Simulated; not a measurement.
# The 3-layer 1T-ZrS2 (AA) between two gates, part 2 of 3

Aim: screening and gap of the neutral 3-layer 1T-ZrS2 (AA) between oppositely charged gates.

Plane-wave DFT, r2SCAN-D4, built-in PAW (the session's first sound run).

So far. Step 2 (Relaxation): The lattice constant a goes from 3.680 to 3.682 Å.

### 3. Gated layer, displacement field 0

The slab is cut off from its images along the normal. Two sheets of opposite charge stand for the gates, so the stack stays neutral in a displacement field; barriers ahead of the sheets keep electrons from leaking to them. The uncharged case sets the zero.

The cell differs from the one that the last finished run ended in (c 54.705 → 60.258 Å).

Contents of input.yaml:

```yaml
crystal:
  lattice:
    - [3.6815714758, 0.0, 0.0]
    - [-1.8407857379, 3.1883344239, 0.0]
    - [0.0, 0.0, 60.2582981052]
  atoms:
    - { symbol: S, position: [0.6666666667, 0.3333333333, 0.377541363] }
    - { symbol: Zr, position: [0.0, 0.0, 0.4014036775] }
    - { symbol: S, position: [0.3333333333, 0.6666666667, 0.4252738482] }
    - { symbol: S, position: [0.6666666667, 0.3333333333, 0.4761407646] }
    - { symbol: Zr, position: [0.0, 0.0, 0.5] }
    - { symbol: S, position: [0.3333333333, 0.6666666667, 0.5238592354] }
    - { symbol: S, position: [0.6666666667, 0.3333333333, 0.5747261518] }
    - { symbol: Zr, position: [0.0, 0.0, 0.5985963225] }
    - { symbol: S, position: [0.3333333333, 0.6666666667, 0.622458637] }
  periodic: [true, true, false]
  symmetry: { detect: true }
kpoints:
  mp_grid: { grid: [24, 24, 1] }
  band_path:
    path: [[0, 0, 0], [0.5, 0, 0], [0.33333333, 0.33333333, 0], [0, 0, 0]]
    npoints: 16
hamiltonian:
  xc: r2scan
  dispersion: d4
scf:
  occupations: { method: fermi_dirac, width: 0.02585 }
  convergence: { dr2_threshold: 1.0e-10 }
output:
  forces: true
  eigenvalues: true
  dos: { projected: true, e_range: [-3, 3], de: 0.01 }
  write_potential: true
  write_density: true
  volumetric_format: npy
  elf: true
external_charges:
  - { charge: 0, barrier: 10, axis: 3, height: 42.008, sigma: 0.25 }
  - { charge: 0, barrier: 10, axis: 3, height: 18.25, sigma: 0.25 }
```

Command:

```bash
> dft run input.yaml --threads 8 --pin off --max-ram 12288MiB --backend cpu --events-out ev --progress --plain --runs-dir out
```

Numbers of over 12 decimals in the logs are rounded to 6 here.

What it wrote:

```text
[...]
Crystal: 9 atoms, lattice volume = 707.317 Å³
Basis set: ecut = 500 eV, 18063 PW (Γ), exchange–correlation on 108×108×1800 points (64 copies of the dense FFT grid, shifted against one another)
Bands: 45, of which v1, the nominal top of the filled ones, is band 36 counted from 1 (35 counted from 0)
Symmetry: 6 space group operations
k-points: 61 of 576 (time reversal used)
[...]
SCF iter   1: F=—  HF=-18036.784308 eV  |F-HF|=—  |Δ(HF+E_count)|=         —  Δρ=3.94e-3  dr2=2.39e-1  dr2_τ=1.08e-1  ethr=1.77e-3  ⟨swp⟩=12.6  Hψ=18462  notcnv=0  defer=1
[...]
SCF iter  14: F=-18036.852262 eV  HF=-18036.852262 eV  |F-HF|=8.44e-10  |Δ(HF+E_count)|=  1.13e-10  Δρ=5.10e-8  dr2=7.79e-11  dr2_τ=2.26e-12  ethr=1.00e-12  ⟨swp⟩=8.7  Hψ=17786  notcnv=0
SCF 1 converged in 14 iterations: F = -18036.852262 eV  dr2 = 7.79e-11
[...]
NSCF: frozen V_eff on 49 k-points
[...]
SCF converged after 14 iterations
Free energy (F): -18036.852262 eV
[...]
Internal energy: -18036.852262 eV  (E = F + TS)
E sigma→0 (E₀):  -18036.852262 eV
Fermi energy:    -6.026178 eV
[...]
--- Forces (eV/Å), atoms and charges each counted from 1 ---
  atom   1  S      0.00000000    -0.00000000    -0.00139860
  atom   2  Zr     0.00000000     0.00000000     0.00077540
  atom   3  S     -0.00000000     0.00000000     0.00119069
  atom   4  S      0.00000000    -0.00000000    -0.00177768
  atom   5  Zr     0.00000000     0.00000000     0.00000690
  atom   6  S      0.00000000     0.00000000     0.00177259
  atom   7  S      0.00000000    -0.00000000    -0.00118962
  atom   8  Zr    -0.00000000    -0.00000000    -0.00077628
  atom   9  S      0.00000000     0.00000000     0.00139947
  external charge   1     0.00000000     0.00000000     0.00013161
  external charge   2     0.00000000     0.00000000    -0.00013149
  max |Σ_I F_I| component, the external charges' with the atoms': 3.00e-6 eV/Å
--- Band table (eV; the first three rows and the last of 61) ---
  k-point 0: bands = [... 32 lower, -6.8128, -6.8128, -6.7765, -6.7765, -4.7828, -4.7828, -4.7695, -4.7695, ... 5 higher]
  k-point 1: bands = [... 32 lower, -6.9035, -6.8655, -6.8597, -6.8267, -4.7577, -4.7418, -4.7292, -4.7182, ... 5 higher]
  k-point 2: bands = [... 32 lower, -7.0607, -7.0021, -6.9581, -6.8253, -4.7168, -4.6968, -4.6802, -4.5440, ... 5 higher]
  k-point 60: bands = [... 32 lower, -8.4999, -8.4999, -8.3406, -8.1765, -4.0885, -4.0421, -4.0048, -3.3260, ... 5 higher]
```

It took 1.8 min on 8 threads of Arm Neoverse V2, shared host; peak memory 4.4 GiB.

Numbers from this step:

```yaml
gap_on_the_k_mesh: 1.467 eV
gap_along_the_path: 1.467 eV
smallest_direct_gap_along_the_path: 1.994 eV
gap_the_smaller_of_path_and_mesh: 1.467 eV
potential_beyond_the_upper_barrier_and_gate_less_the_barrier_from_the_fermi_level: 6.026 eV
```

Running mean over a fixed 2.5 Å (it still follows the layers) of the planar mean; beyond a gate it holds the 10 eV model barrier. Electron's electrostatic potential energy less the Fermi level against z:

z (Å), electron's electrostatic potential energy less the Fermi level (eV) and a bar from the least value:
```
        6       16.0 ##############################
        8       16.0 ##############################
       10       16.0 ##############################
       12       16.0 ##############################
       14       16.0 ##############################
       16       16.0 ##############################
       18       12.0 #########################
       20        6.0 ##################
       22        0.4 ###########
       24       -8.4 
       26       -1.6 ########
       28        0.0 ##########
       30       -8.5 
       32       -1.3 #########
       34       -0.2 ##########
       36       -8.5 
       38       -0.8 #########
       40        5.9 ##################
       42       11.0 ########################
       44       16.0 ##############################
       46       16.0 ##############################
       48       16.0 ##############################
       50       16.0 ##############################
       52       16.0 ##############################
       54       16.0 ##############################
       56       16.0 ##############################
```

The density of states has structure finer than the step of the table below, so its rows give means over 0.2 eV, whole bins alone (the curve runs from -3 to 2.17 eV). Peaks (eV: height): -2.88: 16.4, -2.82: 18.6, -2.77: 17.0, -2.73: 17.3, -2.67: 16.2, -1.87: 13.4, 1.36: 10.4.

The density of states by energy, zero at the Fermi level of the run, which the smearing sets inside the gap; means over each step:

```csv
energy (eV),density of states (states/eV a cell)
-2.8,14.9
-2.6,9.33
-2.4,4.72
-2.2,6.41
-2.0,9.47
-1.8,11.4
-1.6,7.47
-1.4,6.77
-1.2,5.14
-1.0,3.72
-0.8,2.63
-0.6,0
-0.4,0
-0.2,0
0.0,0
0.2,0
0.4,0
0.6,0
0.8,2.01
1.0,4.25
1.2,5.55
1.4,8.33
1.6,6.81
1.8,5.98
2.0,3.50
```

Projected DOS per atom over height of the atomic layer and energy from the Fermi level. Layers: S Zr S S Zr S S Zr S from below.

Ten even steps from '0' (0.00 states/eV) to '9' (2.20 states/eV), each cell a mean:
```
030030030
060060060
080080080
090090090
050050050
030030030
000000000
000000000
000000000
000000000
000000000
000000000
101101101
202202202
404303404
404404404
616515616
717616717
414515414
213313312
636636636
747636747
```
Columns: height of the atomic layer (Å) from 22.8 to 37.5 (not evenly spaced); rows upwards: energy from the Fermi level (eV) from -2.98 to 2.17.

The electronic bands at the labelled points (eV, zero at the Fermi level of the run, which the smearing sets inside the gap):

```csv
point,band 33,band 34,band 35,band 36,band 37,band 38,band 39,band 40
Γ,-0.79,-0.79,-0.75,-0.75,1.24,1.24,1.26,1.26
halfway,-1.57,-1.34,-1.16,-0.95,1.11,1.14,1.17,2.43
M,-1.85,-1.75,-1.68,-1.55,0.72,0.79,0.84,2.99
halfway,-2.44,-2.10,-1.95,-1.79,1.36,1.44,1.51,2.92
K,-2.47,-2.47,-2.31,-2.15,1.94,1.98,2.02,2.70
halfway,-2.27,-1.27,-1.19,-1.13,1.66,1.72,1.78,1.90
Γ,-0.79,-0.79,-0.75,-0.75,1.24,1.24,1.26,1.26
```

Valence density in the ca plane at fractional y = 0.000, with atoms of Zr within 0.2 Å of it. It is the smooth field of the valence electrons, not physical close to the nuclei.

Ten steps, logarithmic in the rise over the least value, from '0' (0.0 e/Å³) to '9' (3.9 e/Å³), each cell a mean:
```
00000000000000000011247999842110000123699996
00000000000000000012336898643211001223578875
00000000000000000123344555444321112334455554
00000000000000000134444333444432112344443344
00000000000000000234554333455432112455443344
00000000000000000234554333445432112445443344
00000000000000000123444444444321112344444444
00000000000000000112345777543221011233467764
00000000000000000011247999742210001123589985
00000000000000000011248999852110000123699996
```
Columns run along c (16.0 Å, from fractional 0.26 to 0.52 of the cell), rows up along a (3.7 Å). Atoms in or near the plane, at fractional coordinates: Zr at (0.40, 0.00), Zr at (0.50, 0.00).

Electrostatic potential energy in the ca plane at fractional y = 0.000, with atoms of Zr within 0.2 Å of it. With pseudopotentials it is smooth inside the atoms' cores, unlike the true potential.

Ten even steps from '0' (-67 eV) to '9' (10 eV), each cell a mean:
```
99999999988888888888763000267888888887510015
99999999988888888888875312577888888887642246
99999999988888888888877656778888888887766667
99999999988888888888777777777888888887777777
99999999988888888888778888877788888877788887
99999999988888888888777777777888888877777777
99999999988888888888877767778888888887777777
99999999988888888888876544678888888887754457
99999999988888888888774100367888888887520025
99999999988888888888763000267888888887400004
```
Columns run along c (16.0 Å, from fractional 0.26 to 0.52 of the cell; values clipped at the 3rd and 97th percentile), rows up along a (3.7 Å). Atoms in or near the plane, at fractional coordinates: Zr at (0.40, 0.00), Zr at (0.50, 0.00).

ELF in the ca plane at fractional y = 0.000, with atoms of Zr within 0.2 Å of it. It is the smooth field of the valence electrons, not physical close to the nuclei.

Values, 6 rows by 16 columns, each cell a mean:
```
0.00 0.00 0.00 0.00 0.00 0.00 0.05 0.11 0.63 0.59 0.10 0.03 0.04 0.12 0.64 0.57
0.00 0.00 0.00 0.00 0.00 0.03 0.33 0.54 0.29 0.29 0.55 0.17 0.25 0.53 0.29 0.29
0.00 0.00 0.00 0.00 0.00 0.11 0.59 0.78 0.39 0.46 0.78 0.31 0.42 0.77 0.37 0.49
0.00 0.00 0.00 0.00 0.00 0.09 0.54 0.75 0.32 0.38 0.75 0.28 0.39 0.75 0.30 0.41
0.00 0.00 0.00 0.00 0.00 0.02 0.21 0.37 0.42 0.38 0.38 0.11 0.17 0.36 0.44 0.37
0.00 0.00 0.00 0.00 0.00 0.00 0.03 0.08 0.59 0.58 0.06 0.02 0.03 0.09 0.58 0.57
```
Columns run along c (16.0 Å, from fractional 0.26 to 0.52 of the cell), rows up along a (3.7 Å). Atoms in or near the plane, at fractional coordinates: Zr at (0.40, 0.00), Zr at (0.50, 0.00).

The gap, the smaller of path and mesh, is 1.467 eV.

### 4. Gated layer, displacement field 0.543 V/nm

input.yaml, as its differences from that of step 3:

```diff
@@ -31,3 +31,2 @@
   eigenvalues: true
-  dos: { projected: true, e_range: [-3, 3], de: 0.01 }
   write_potential: true
@@ -35,5 +34,6 @@
   volumetric_format: npy
-  elf: true
 external_charges:
   - { charge: 0, barrier: 10, axis: 3, height: 42.008, sigma: 0.25 }
+  - { charge: -0.003521, axis: 3, height: 43.508, sigma: 0.5 }
   - { charge: 0, barrier: 10, axis: 3, height: 18.25, sigma: 0.25 }
+  - { charge: 0.003521, axis: 3, height: 16.75, sigma: 0.5 }
```

What it wrote:

```text
[...]
Crystal: 9 atoms, lattice volume = 707.317 Å³
Basis set: ecut = 500 eV, 18063 PW (Γ), exchange–correlation on 108×108×1800 points (64 copies of the dense FFT grid, shifted against one another)
Bands: 45, of which v1, the nominal top of the filled ones, is band 36 counted from 1 (35 counted from 0)
Symmetry: 6 space group operations
k-points: 61 of 576 (time reversal used)
[...]
SCF iter   1: F=—  HF=-18036.790923 eV  |F-HF|=—  |Δ(HF+E_count)|=         —  Δρ=4.00e-3  dr2=3.03e-1  dr2_τ=1.08e-1  ethr=1.77e-3  ⟨swp⟩=12.4  Hψ=18376  notcnv=0
[...]
SCF iter  14: F=-18036.851100 eV  HF=-18036.851100 eV  |F-HF|=4.73e-10  |Δ(HF+E_count)|=  8.77e-10  Δρ=6.75e-8  dr2=8.12e-11  dr2_τ=5.27e-12  ethr=1.00e-12  ⟨swp⟩=23.7  Hψ=25619  notcnv=0
SCF 1 converged in 14 iterations: F = -18036.851100 eV  dr2 = 8.12e-11
[...]
SCF converged after 14 iterations
Free energy (F): -18036.851100 eV
[...]
Internal energy: -18036.851100 eV  (E = F + TS)
E sigma→0 (E₀):  -18036.851100 eV
Fermi energy:    -6.033854 eV
[...]
--- Forces (eV/Å), atoms and charges each counted from 1 ---
  atom   1  S      0.00000000    -0.00000000    -0.01346509
  atom   2  Zr     0.00000000     0.00000000     0.02367118
  atom   3  S      0.00000000     0.00000000    -0.00963856
  atom   4  S      0.00000000    -0.00000000    -0.01264237
  atom   5  Zr     0.00000000     0.00000000     0.02155789
  atom   6  S      0.00000000     0.00000000    -0.00891477
  atom   7  S      0.00000000    -0.00000000    -0.01220595
  atom   8  Zr     0.00000000     0.00000000     0.02216297
  atom   9  S      0.00000000     0.00000000    -0.01050811
  external charge   1     0.00000000     0.00000000     0.00012344
  external charge   2     0.00000000     0.00000000    -0.00009557
  external charge   3     0.00000000     0.00000000    -0.00014026
  external charge   4     0.00000000     0.00000000     0.00009554
  max |Σ_I F_I| component, the external charges' with the atoms': 3.26e-7 eV/Å
--- Band table (eV; the first three rows and the last of 61) ---
  k-point 0: bands = [... 32 lower, -6.8240, -6.8240, -6.7344, -6.7344, -4.8380, -4.8380, -4.7730, -4.7730, ... 5 higher]
  k-point 1: bands = [... 32 lower, -6.8884, -6.8762, -6.8381, -6.7860, -4.8108, -4.7723, -4.7453, -4.7073, ... 5 higher]
  k-point 2: bands = [... 32 lower, -7.0897, -7.0117, -6.9199, -6.8210, -4.7668, -4.7002, -4.6271, -4.5977, ... 5 higher]
  k-point 60: bands = [... 32 lower, -8.4842, -8.4701, -8.3431, -8.1630, -4.1231, -4.0482, -3.9644, -3.3515, ... 5 higher]
```

It took 97 s on 8 threads; peak memory 3.9 GiB; 13 min of CPU time.

This step gave:

- gap on the k-mesh: 1.397 eV
- gap along the path: 1.397 eV
- smallest direct gap along the path: 1.896 eV
- gap, the smaller of path and mesh: 1.397 eV
- potential beyond the upper barrier and gate, less the barrier, from the Fermi level: 6.379 eV

The electronic bands at the labelled points (eV, zero at the Fermi level of the run, which the smearing sets inside the gap):

```csv
point,band 33,band 34,band 35,band 36,band 37,band 38,band 39,band 40
Γ,-0.79,-0.79,-0.70,-0.70,1.20,1.20,1.26,1.26
halfway,-1.53,-1.35,-1.15,-0.93,1.07,1.14,1.22,2.39
M,-1.86,-1.75,-1.64,-1.53,0.70,0.79,0.88,2.94
halfway,-2.42,-2.11,-1.94,-1.77,1.34,1.45,1.55,2.87
K,-2.45,-2.44,-2.31,-2.13,1.91,1.99,2.07,2.68
halfway,-2.20,-1.29,-1.19,-1.09,1.64,1.72,1.81,1.90
Γ,-0.79,-0.79,-0.70,-0.70,1.20,1.20,1.26,1.26
```

The gap, the smaller of path and mesh, is 1.397 eV.

### 5. Gated layer, displacement field 1.09 V/nm

input.yaml, as its differences from that of step 4:

```diff
@@ -36,4 +36,4 @@
   - { charge: 0, barrier: 10, axis: 3, height: 42.008, sigma: 0.25 }
-  - { charge: -0.003521, axis: 3, height: 43.508, sigma: 0.5 }
+  - { charge: -0.007043, axis: 3, height: 43.508, sigma: 0.5 }
   - { charge: 0, barrier: 10, axis: 3, height: 18.25, sigma: 0.25 }
-  - { charge: 0.003521, axis: 3, height: 16.75, sigma: 0.5 }
+  - { charge: 0.007043, axis: 3, height: 16.75, sigma: 0.5 }
```

What it wrote:

```text
[...]
Crystal: 9 atoms, lattice volume = 707.317 Å³
Basis set: ecut = 500 eV, 18063 PW (Γ), exchange–correlation on 108×108×1800 points (64 copies of the dense FFT grid, shifted against one another)
Bands: 45, of which v1, the nominal top of the filled ones, is band 36 counted from 1 (35 counted from 0)
Symmetry: 6 space group operations
k-points: 61 of 576 (time reversal used)
[...]
--- Band table (eV; the first three rows and the last of 61) ---
  k-point 0: bands = [... 32 lower, -6.8276, -6.8276, -6.6718, -6.6718, -4.9053, -4.9053, -4.7735, -4.7735, ... 5 higher]
  k-point 1: bands = [... 32 lower, -6.8800, -6.8721, -6.7850, -6.7238, -4.8778, -4.8395, -4.7457, -4.7078, ... 5 higher]
  k-point 2: bands = [... 32 lower, -7.1134, -7.0157, -6.8589, -6.8083, -4.8333, -4.7008, -4.6648, -4.5612, ... 5 higher]
  k-point 60: bands = [... 32 lower, -8.4420, -8.4132, -8.3481, -8.1280, -4.1845, -4.0502, -3.9022, -3.4003, ... 5 higher]
[key lines of the parts left out:]
SCF converged after 14 iterations
Free energy (F): -18036.847611 eV
Fermi energy:    -6.042414 eV
```

It took 97 s on 8 threads; peak memory 3.8 GiB.

The gap, the smaller of path and mesh, is 1.278 eV.

### 6. Gated layer, displacement field 2.17 V/nm

input.yaml, as its differences from that of step 5:

```diff
@@ -31,2 +31,3 @@
   eigenvalues: true
+  dos: { projected: true, e_range: [-3, 3], de: 0.01 }
   write_potential: true
@@ -34,6 +35,7 @@
   volumetric_format: npy
+  elf: true
 external_charges:
   - { charge: 0, barrier: 10, axis: 3, height: 42.008, sigma: 0.25 }
-  - { charge: -0.007043, axis: 3, height: 43.508, sigma: 0.5 }
+  - { charge: -0.014086, axis: 3, height: 43.508, sigma: 0.5 }
   - { charge: 0, barrier: 10, axis: 3, height: 18.25, sigma: 0.25 }
-  - { charge: 0.007043, axis: 3, height: 16.75, sigma: 0.5 }
+  - { charge: 0.014086, axis: 3, height: 16.75, sigma: 0.5 }
```

What it wrote:

```text
[...]
Crystal: 9 atoms, lattice volume = 707.317 Å³
Basis set: ecut = 500 eV, 18063 PW (Γ), exchange–correlation on 108×108×1800 points (64 copies of the dense FFT grid, shifted against one another)
Bands: 45, of which v1, the nominal top of the filled ones, is band 36 counted from 1 (35 counted from 0)
Symmetry: 6 space group operations
k-points: 61 of 576 (time reversal used)
[...]
--- Band table (eV; the first three rows and the last of 61) ---
  k-point 0: bands = [... 32 lower, -6.8304, -6.8304, -6.5414, -6.5414, -5.0409, -5.0409, -4.7750, -4.7750, ... 5 higher]
  k-point 1: bands = [... 32 lower, -6.8829, -6.8292, -6.6592, -6.5938, -5.0133, -4.9751, -4.7473, -4.7093, ... 5 higher]
  k-point 2: bands = [... 32 lower, -7.0188, -6.9908, -6.7604, -6.7295, -4.9687, -4.8005, -4.7025, -4.5352, ... 5 higher]
  k-point 60: bands = [... 32 lower, -8.3557, -8.3374, -8.2777, -8.0268, -4.3172, -4.0523, -3.7721, -3.5206, ... 5 higher]
[key lines of the parts left out:]
SCF converged after 24 iterations
Free energy (F): -18036.833663 eV
Fermi energy:    -6.046264 eV
```

Wall time 2 min (8 threads); peak memory 4.4 GiB.

The density of states has structure finer than the step of the table below, so its rows give means over 0.2 eV, whole bins alone (the curve runs from -3 to 2.35 eV). Peaks (eV: height): -2.89: 18.6, -2.82: 12.2, -2.59: 14.6, -2.46: 16.8, -2.35: 11.0, -1.86: 11.1, -1.42: 12.5.

The density of states by energy, zero at the Fermi level of the run, which the smearing sets inside the gap; means over each step:

```csv
energy (eV),density of states (states/eV a cell)
-2.8,10.1
-2.6,9.82
-2.4,8.38
-2.2,7.73
-2.0,8.01
-1.8,9.27
-1.6,7.62
-1.4,8.22
-1.2,4.55
-1.0,3.58
-0.8,2.14
-0.6,1.52
-0.4,0.00111
-0.2,0
0.0,0
0.2,0
0.4,0
0.6,1.03
0.8,2.05
1.0,3.75
1.2,5.62
1.4,6.63
1.6,6.77
1.8,5.33
2.0,4.69
2.2,4.75
```

The gap, the smaller of path and mesh, is 1.019 eV.

### 7. Gated layer, displacement field 4.34 V/nm

input.yaml, as its differences from that of step 6:

```diff
@@ -38,4 +38,4 @@
   - { charge: 0, barrier: 10, axis: 3, height: 42.008, sigma: 0.25 }
-  - { charge: -0.014086, axis: 3, height: 43.508, sigma: 0.5 }
+  - { charge: -0.028171, axis: 3, height: 43.508, sigma: 0.5 }
   - { charge: 0, barrier: 10, axis: 3, height: 18.25, sigma: 0.25 }
-  - { charge: 0.014086, axis: 3, height: 16.75, sigma: 0.5 }
+  - { charge: 0.028171, axis: 3, height: 16.75, sigma: 0.5 }
```

What it wrote:

```text
[...]
Crystal: 9 atoms, lattice volume = 707.317 Å³
Basis set: ecut = 500 eV, 18063 PW (Γ), exchange–correlation on 108×108×1800 points (64 copies of the dense FFT grid, shifted against one another)
Bands: 45, of which v1, the nominal top of the filled ones, is band 36 counted from 1 (35 counted from 0)
Symmetry: 6 space group operations
k-points: 61 of 576 (time reversal used)
[...]
--- Band table (eV; the first three rows and the last of 61) ---
  k-point 0: bands = [... 32 lower, -6.8377, -6.7146, -6.2827, -6.2827, -5.3127, -5.3127, -4.7813, -4.7813, ... 5 higher]
  k-point 1: bands = [... 32 lower, -6.8902, -6.6891, -6.4025, -6.3353, -5.2851, -5.2469, -4.7536, -4.7156, ... 5 higher]
  k-point 2: bands = [... 32 lower, -7.0261, -6.7427, -6.6010, -6.4714, -5.2404, -5.0723, -4.7090, -4.5416, ... 5 higher]
  k-point 60: bands = [... 32 lower, -8.3638, -8.1165, -7.9950, -7.7885, -4.5877, -4.0588, -3.7806, -3.7703, ... 5 higher]
[key lines of the parts left out:]
SCF converged after 20 iterations
Free energy (F): -18036.777925 eV
Fermi energy:    -6.051546 eV
```

It took 2.1 min on 8 threads; peak memory 4.4 GiB.

The gap, the smaller of path and mesh, is 0.492 eV.

(Part 2 of 3 ends here.)

[Logs are printed without paths, hosts, clocks, repeated set-up lines and the standing remarks that a program may print on its own settings, such as how far it seeks lower states.]

[Hosts, paths, dates, database ids (printed as entryN), source tags and the programs' standing remarks are cut or masked in the printed files.]

[Maps of the electrostatic potential energy from the program leave out the sawtooth potential of an applied field or a dipole correction, so their vacuum need not be flat; planar profiles and work functions include it.]
